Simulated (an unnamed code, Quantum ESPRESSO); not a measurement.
# Ti2NO2 MXene, 1 layer: response to a perpendicular field, part 6 of 6

Aim: how Ti2NO2 MXene, 1 layer screens a field along its normal, and what the field does to its bands.

Quantum ESPRESSO 7.5; plane-wave DFT, PBE, GBRV ultrasoft pseudopotentials; geometry and cross-check by the unnamed code with PAW datasets.

So far. Step 14 (Density by pp.x): The density integrates to 41.000 electrons, as the 41 of the input ask. Step 19 (Cross-check with the unnamed code: field 0.1 V/Å): At 0.1 V/Å the unnamed code's dipole is 0.0235 e Å against 0.0235 from pw.x.

## 22. Self-consistent run, with eopreg = 0.02

A sensitivity test on the input.

Level of this step: plane-wave DFT, PBE, GBRV ultrasoft pseudopotentials (Quantum ESPRESSO 7.5).

f1.w0.in reads:

```
&control
  prefix = 'f1.w0'
  outdir = './out'
  pseudo_dir = './pseudo'
  calculation = 'scf'
  tprnfor = .true.
  tefield = .true.
  dipfield = .true.
/
&system
  ibrav = 0
  nat = 5
  ntyp = 3
  ecutwfc = 40
  ecutrho = 200
  occupations = 'smearing'
  smearing = 'fd'
  degauss = 0.004
  edir = 3
  emaxpos = 0.97
  eopreg = 0.02
  eamp = 0.00194469
/
&electrons
  conv_thr = 1e-09
  mixing_beta = 0.4
  electron_maxstep = 120
  mixing_mode = 'plain'
/
ATOMIC_SPECIES
  O   15.9990  o_pbe_v1.2.uspp.F.UPF
  Ti  47.8670  ti_pbe_v1.4.uspp.F.UPF
  N   14.0070  n_pbe_v1.2.uspp.F.UPF
CELL_PARAMETERS angstrom
  2.99865505084287 -0.00000000000000 0.00000000000000
  -1.49932752542144 2.59691145121644 -0.00000000000000
  0.00000000000000 -0.00000000000000 21.71584133400000
ATOMIC_POSITIONS crystal
  O   0.333333333333 0.666666666667 0.398344859089
  Ti  0.666666666667 0.333333333333 0.441682227255
  N   -0.000000000000 -0.000000000000 0.499999999493
  Ti  0.333333333333 0.666666666667 0.558317773353
  O   0.666666666667 0.333333333333 0.601655140810
K_POINTS automatic
  12 12 1 0 0 0
```

Command:

```console
OMP_NUM_THREADS=1 mpirun -n 4 pw.x -nk 4 -in f1.w0.in > f1.w0.out
```

The program printed:

```text
[banner, memory and clock lines left out]
Program PWSCF v.7.5 starts
[citation notice left out]

[...]
bravais-lattice index     =            0
     lattice parameter (alat)  =       5.6666  a.u.
     unit-cell volume          =    1141.1873 (a.u.)^3
     number of atoms/cell      =            5
     number of atomic types    =            3
     number of electrons       =        41.00
     number of Kohn-Sham states=           25
     kinetic-energy cutoff     =      40.0000  Ry
     charge density cutoff     =     200.0000  Ry
     scf convergence threshold =      1.0E-09
     mixing beta               =       0.4000
     number of iterations used =            8  plain     mixing
     Exchange-correlation= SLA  PW   PBE  PBE
                           (   1   4   3   4   0   0   0)

[...]
PseudoPot. # 1 for O  read from file:
     ./pseudo/o_pbe_v1.2.uspp.F.UPF
     Pseudo is Ultrasoft + core correction, Zval =  6.0
     Generated by new atomic code, or converted to UPF format
     Using radial grid of  737 points,  5 beta functions with:
                l(1) =   0
                l(2) =   0
                l(3) =   1
                l(4) =   1
                l(5) =   2
     Q(r) pseudized with  8 coefficients,  rinner =    0.900   0.900   0.900
                                                       0.900   0.900

     PseudoPot. # 2 for Ti read from file:
     ./pseudo/ti_pbe_v1.4.uspp.F.UPF
     Pseudo is Ultrasoft + core correction, Zval = 12.0
     Generated by new atomic code, or converted to UPF format
     Using radial grid of  851 points,  6 beta functions with:
                l(1) =   0
                l(2) =   0
                l(3) =   1
                l(4) =   1
                l(5) =   2
                l(6) =   2
     Q(r) pseudized with  6 coefficients,  rinner =    1.000   1.000   1.000
                                                       1.000   1.000

     PseudoPot. # 3 for N  read from file:
     ./pseudo/n_pbe_v1.2.uspp.F.UPF
     Pseudo is Ultrasoft + core correction, Zval =  5.0
     Generated by new atomic code, or converted to UPF format
     Using radial grid of  729 points,  4 beta functions with:
                l(1) =   0
                l(2) =   0
                l(3) =   1
                l(4) =   1
     Q(r) pseudized with  8 coefficients,  rinner =    0.900   0.900   0.900

     atomic species   valence    mass     pseudopotential
     O                 6.00    15.99900     O ( 1.00)
     Ti               12.00    47.86700     Ti( 1.00)
     N                 5.00    14.00700     N ( 1.00)

     No symmetry found

[...]
number of k points=    74  Fermi-Dirac smearing, width (Ry)=  0.0040
[...]
Dense  grid:    54527 G-vectors     FFT dimensions: (  25,  25, 192)

     Smooth grid:    39141 G-vectors     FFT dimensions: (  24,  24, 180)

     Check: negative core charge=   -0.000003

     Initial potential from superposition of free atoms

     starting charge      38.9999, renormalised to      41.0000

     negative rho (up, down):  6.250E-03 0.000E+00

     Adding external electric field

     Computed dipole along edir(3) :
        Dipole                0.0000 Ry au,          0.0000 Debye
        Dipole field          0.0000 Ry au,

        E field amplitude [Ha a.u.]:  1.9447E-03
        Potential amp.        0.1564 Ry
        Total length         40.2163 bohr

     Starting wfcs are   32 randomized atomic wfcs

     Self-consistent Calculation

     iteration #  1     ecut=    40.00 Ry     beta= 0.40
     Davidson diagonalization with overlap
     ethr =  1.00E-02,  avg # of iterations =  2.9

     negative rho (up, down):  6.968E-03 0.000E+00

     Adding external electric field

     Computed dipole along edir(3) :
        Dipole                0.1972 Ry au,          0.5011 Debye
        Dipole field          0.0022 Ry au,

        E field amplitude [Ha a.u.]:  1.9447E-03
        Potential amp.       -0.0182 Ry
        Total length         40.2163 bohr

     total energy              =    -323.46358374 Ry
     estimated scf accuracy    <       1.15766691 Ry

     iteration #  2     ecut=    40.00 Ry     beta= 0.40
[...]
negative rho (up, down):  6.316E-03 0.000E+00

[...]
Dipole               -0.5008 Ry au,         -1.2729 Debye
[...]
E field amplitude [Ha a.u.]:  1.9447E-03
[...]
total energy              =    -323.50017031 Ry
     estimated scf accuracy    <       1.52215548 Ry

     iteration #  3     ecut=    40.00 Ry     beta= 0.40
[...]
negative rho (up, down):  6.056E-03 0.000E+00

[...]
Dipole                0.0681 Ry au,          0.1731 Debye
[...]
E field amplitude [Ha a.u.]:  1.9447E-03
[...]
total energy              =    -323.09867860 Ry
     estimated scf accuracy    <      16.05942388 Ry

     iteration #  4     ecut=    40.00 Ry     beta= 0.40
[...]
negative rho (up, down):  5.925E-03 0.000E+00

[...]
Dipole                0.0769 Ry au,          0.1956 Debye
[...]
E field amplitude [Ha a.u.]:  1.9447E-03
[...]
total energy              =    -323.82216304 Ry
     estimated scf accuracy    <       0.09079578 Ry

     iteration #  5     ecut=    40.00 Ry     beta= 0.40
[...]
negative rho (up, down):  5.562E-03 0.000E+00

[...]
Dipole                0.0484 Ry au,          0.1231 Debye
[...]
E field amplitude [Ha a.u.]:  1.9447E-03
[...]
total energy              =    -323.83096259 Ry
     estimated scf accuracy    <       0.04217201 Ry

     iteration #  6     ecut=    40.00 Ry     beta= 0.40
[...]
negative rho (up, down):  5.490E-03 0.000E+00

[...]
Dipole                0.0533 Ry au,          0.1354 Debye
[...]
E field amplitude [Ha a.u.]:  1.9447E-03
[...]
total energy              =    -323.83512079 Ry
     estimated scf accuracy    <       0.00880126 Ry

[...]
iteration # 15     ecut=    40.00 Ry     beta= 0.40
[...]
negative rho (up, down):  5.287E-03 0.000E+00

[...]
Dipole                0.0445 Ry au,          0.1130 Debye
[...]
E field amplitude [Ha a.u.]:  1.9447E-03
[...]
total energy              =    -323.83575713 Ry
     estimated scf accuracy    <       0.00000001 Ry

     iteration # 16     ecut=    40.00 Ry     beta= 0.40
[...]
negative rho (up, down):  5.287E-03 0.000E+00

[...]
Dipole                0.0444 Ry au,          0.1129 Debye
[...]
E field amplitude [Ha a.u.]:  1.9447E-03
[...]
total energy              =    -323.83575714 Ry
     estimated scf accuracy    <          1.1E-09 Ry

     iteration # 17     ecut=    40.00 Ry     beta= 0.40
[...]
negative rho (up, down):  5.287E-03 0.000E+00

[...]
Dipole                0.0444 Ry au,          0.1130 Debye
[...]
E field amplitude [Ha a.u.]:  1.9447E-03
[...]
total energy              =    -323.83575714 Ry
     estimated scf accuracy    <          2.0E-09 Ry

     iteration # 18     ecut=    40.00 Ry     beta= 0.40
[...]
negative rho (up, down):  5.287E-03 0.000E+00

[...]
Dipole                0.0445 Ry au,          0.1130 Debye
[...]
E field amplitude [Ha a.u.]:  1.9447E-03
[...]
End of self-consistent calculation

          k = 0.0000 0.0000 0.0000 (  4871 PWs)   bands (ev):

   -58.2705 -58.2342 -34.6654 -34.4056 -34.3113 -34.3113 -34.2908 -34.2908
   -19.3282 -19.1231 -15.5386  -6.8644  -5.7518  -5.7518  -5.0357  -4.9770
    -4.9770  -2.7893  -2.2860  -2.2860  -0.0034  -0.0034   0.7520   0.9258
     0.9258

          k = 0.0000 0.0962 0.0000 (  4878 PWs)   bands (ev):

   -58.2655 -58.2303 -34.6538 -34.4159 -34.3358 -34.3257 -34.3205 -34.2960
   -19.2684 -19.0878 -15.5367  -6.7995  -5.8304  -5.6898  -5.1697  -4.9430
    -4.8655  -2.8043  -2.6141  -2.5243   0.0881   0.2492   0.5882   0.9409
     1.2096

[...]
the Fermi energy is    -0.0189 ev

!    total energy              =    -323.83575714 Ry
     estimated scf accuracy    <          1.9E-10 Ry
     smearing contrib. (-TS)   =      -0.00231905 Ry
     internal energy E=F+TS    =    -323.83343809 Ry

     The total energy is F=E-TS. E is the sum of the following terms:
     one-electron contribution =   -2969.19776687 Ry
     hartree contribution      =    1485.82836255 Ry
     xc contribution           =     -56.15569407 Ry
     ewald contribution        =    1215.69181150 Ry
     electric field correction =      -0.00015119 Ry

     convergence has been achieved in  18 iterations

     negative rho (up, down):  5.287E-03 0.000E+00

     Forces acting on atoms (cartesian axes, Ry/au):

     atom    1 type  1   force =     0.00000000    0.00000000   -0.00226574
     atom    2 type  2   force =     0.00000000   -0.00000001    0.00201276
     atom    3 type  3   force =    -0.00000000    0.00000001   -0.00031461
     atom    4 type  2   force =     0.00000001   -0.00000000    0.00087566
     atom    5 type  1   force =    -0.00000001    0.00000000   -0.00030807

     Total force =     0.003185     Total SCF correction =     0.000078

[...]
```

Beside the run it was changed from:

```
                     quantity   this run  unchanged run  difference
dipole along the normal (e·Å)    0.02353        0.02351      2.1e-5
             free energy (eV)  -4406.010      -4406.010     -1.4e-7
               SCF iterations         18             14
```

The free energy moves by -2.7e-05 meV an atom.

This run starts from superposed atoms, the unchanged one from a saved density, so their iteration counts don't compare.

The physical values in this table move by up to 0.089 %.

## 23. SCF with pw.x, with input_dft = gga

One more run, with a changed input.

f1.bad.in reads:

```
&control
  prefix = 'f1.bad'
  outdir = './out'
  pseudo_dir = './pseudo'
  calculation = 'scf'
  tprnfor = .true.
  tefield = .true.
  dipfield = .true.
/
&system
  ibrav = 0
  nat = 5
  ntyp = 3
  ecutwfc = 40
  ecutrho = 200
  occupations = 'smearing'
  smearing = 'fd'
  degauss = 0.004
  edir = 3
  emaxpos = 0.97
  eopreg = 0.04
  eamp = 0.00194469
  input_dft = 'gga'
/
&electrons
  conv_thr = 1e-09
  mixing_beta = 0.4
  electron_maxstep = 60
  mixing_mode = 'plain'
/
ATOMIC_SPECIES
  O   15.9990  o_pbe_v1.2.uspp.F.UPF
  Ti  47.8670  ti_pbe_v1.4.uspp.F.UPF
  N   14.0070  n_pbe_v1.2.uspp.F.UPF
CELL_PARAMETERS angstrom
  2.99865505084287 -0.00000000000000 0.00000000000000
  -1.49932752542144 2.59691145121644 -0.00000000000000
  0.00000000000000 -0.00000000000000 21.71584133400000
ATOMIC_POSITIONS crystal
  O   0.333333333333 0.666666666667 0.398344859089
  Ti  0.666666666667 0.333333333333 0.441682227255
  N   -0.000000000000 -0.000000000000 0.499999999493
  Ti  0.333333333333 0.666666666667 0.558317773353
  O   0.666666666667 0.333333333333 0.601655140810
K_POINTS automatic
  12 12 1 0 0 0
```

Command:

```console
OMP_NUM_THREADS=1 mpirun -n 4 pw.x -nk 4 -in f1.bad.in > f1.bad.out
```

The program printed:

```text
[banner, memory and clock lines left out]
Program PWSCF v.7.5 starts

          URL

     Presently no symmetry can be used with electric field

 %%%%%%%%%%%%%%%%%%%%%%%%%%%%%%%%%%%%%%%%%%%%%%%%%%%%%%%%%%%%%%%%%%%%%%%%%%%%%%
     Error in routine set_dft_from_name (1):
     GGA: unrecognized dft
 %%%%%%%%%%%%%%%%%%%%%%%%%%%%%%%%%%%%%%%%%%%%%%%%%%%%%%%%%%%%%%%%%%%%%%%%%%%%%%

     stopping ...
[the rest left out]
```

The program refused the input before any cycle.

The program's message: “Error in routine set_dft_from_name (1): GGA: unrecognized dft”

The change that led to it: system.input_dft = "gga".

The message: “set_dft_from_name (1): GGA: unrecognized dft”. input_dft takes only names from the program's list.

## 24. By hand

α = Δp/E = (0.02351 − (0.00000)) e Å / 0.1 V/Å = 0.2351 e Å²/V; times e/(4πε₀) = 14.40 V Å this is 3.385 Å³. With A = 7.787 Å², 4πα/A = 5.462 Å.

## 25. Results

| Item | Value |
| --- | --- |
| polarisability along the normal, a cell | 3.38 Å³ |
| sheet polarisability 4πα/A | 5.46 Å |
| dipole without a field | 0 e·Å |

In words: The sheet answers a field with a polarisability of 3.38 Å³ a cell, or 4πα/A = 5.46 Å (PBE, GBRV ultrasoft). In pw.x the dipole follows the field linearly over the range tried. A perfect conductor 5.46 Å thick would screen alike; the outer atoms lie 4.42 Å apart. At 0.1 V/Å the sheet takes 0.546 eV off the potential drop. Quantum ESPRESSO and the unnamed code give 3.385 and 3.384 Å³ for the polarisability (pw.x from 0 and 0.1 V/Å, the unnamed code from ±0.1 V/Å), which agree. The ions stay at their zero-field places, so this is the electrons' response alone. Without a field the sheet has no gap. The runs have no spin polarisation although the electron count is odd.

[Logs are printed without paths, hosts, clocks, repeated set-up lines and the standing remarks that a program may print on its own settings, such as how far it seeks lower states.]

[Hosts, paths, dates, database ids (printed as entryN), source tags and the programs' standing remarks are cut or masked in the printed files.]

[Maps of the electrostatic potential energy from the unnamed code leave out the sawtooth potential of an applied field or a dipole correction, so their vacuum need not be flat; planar profiles and work functions include it.]
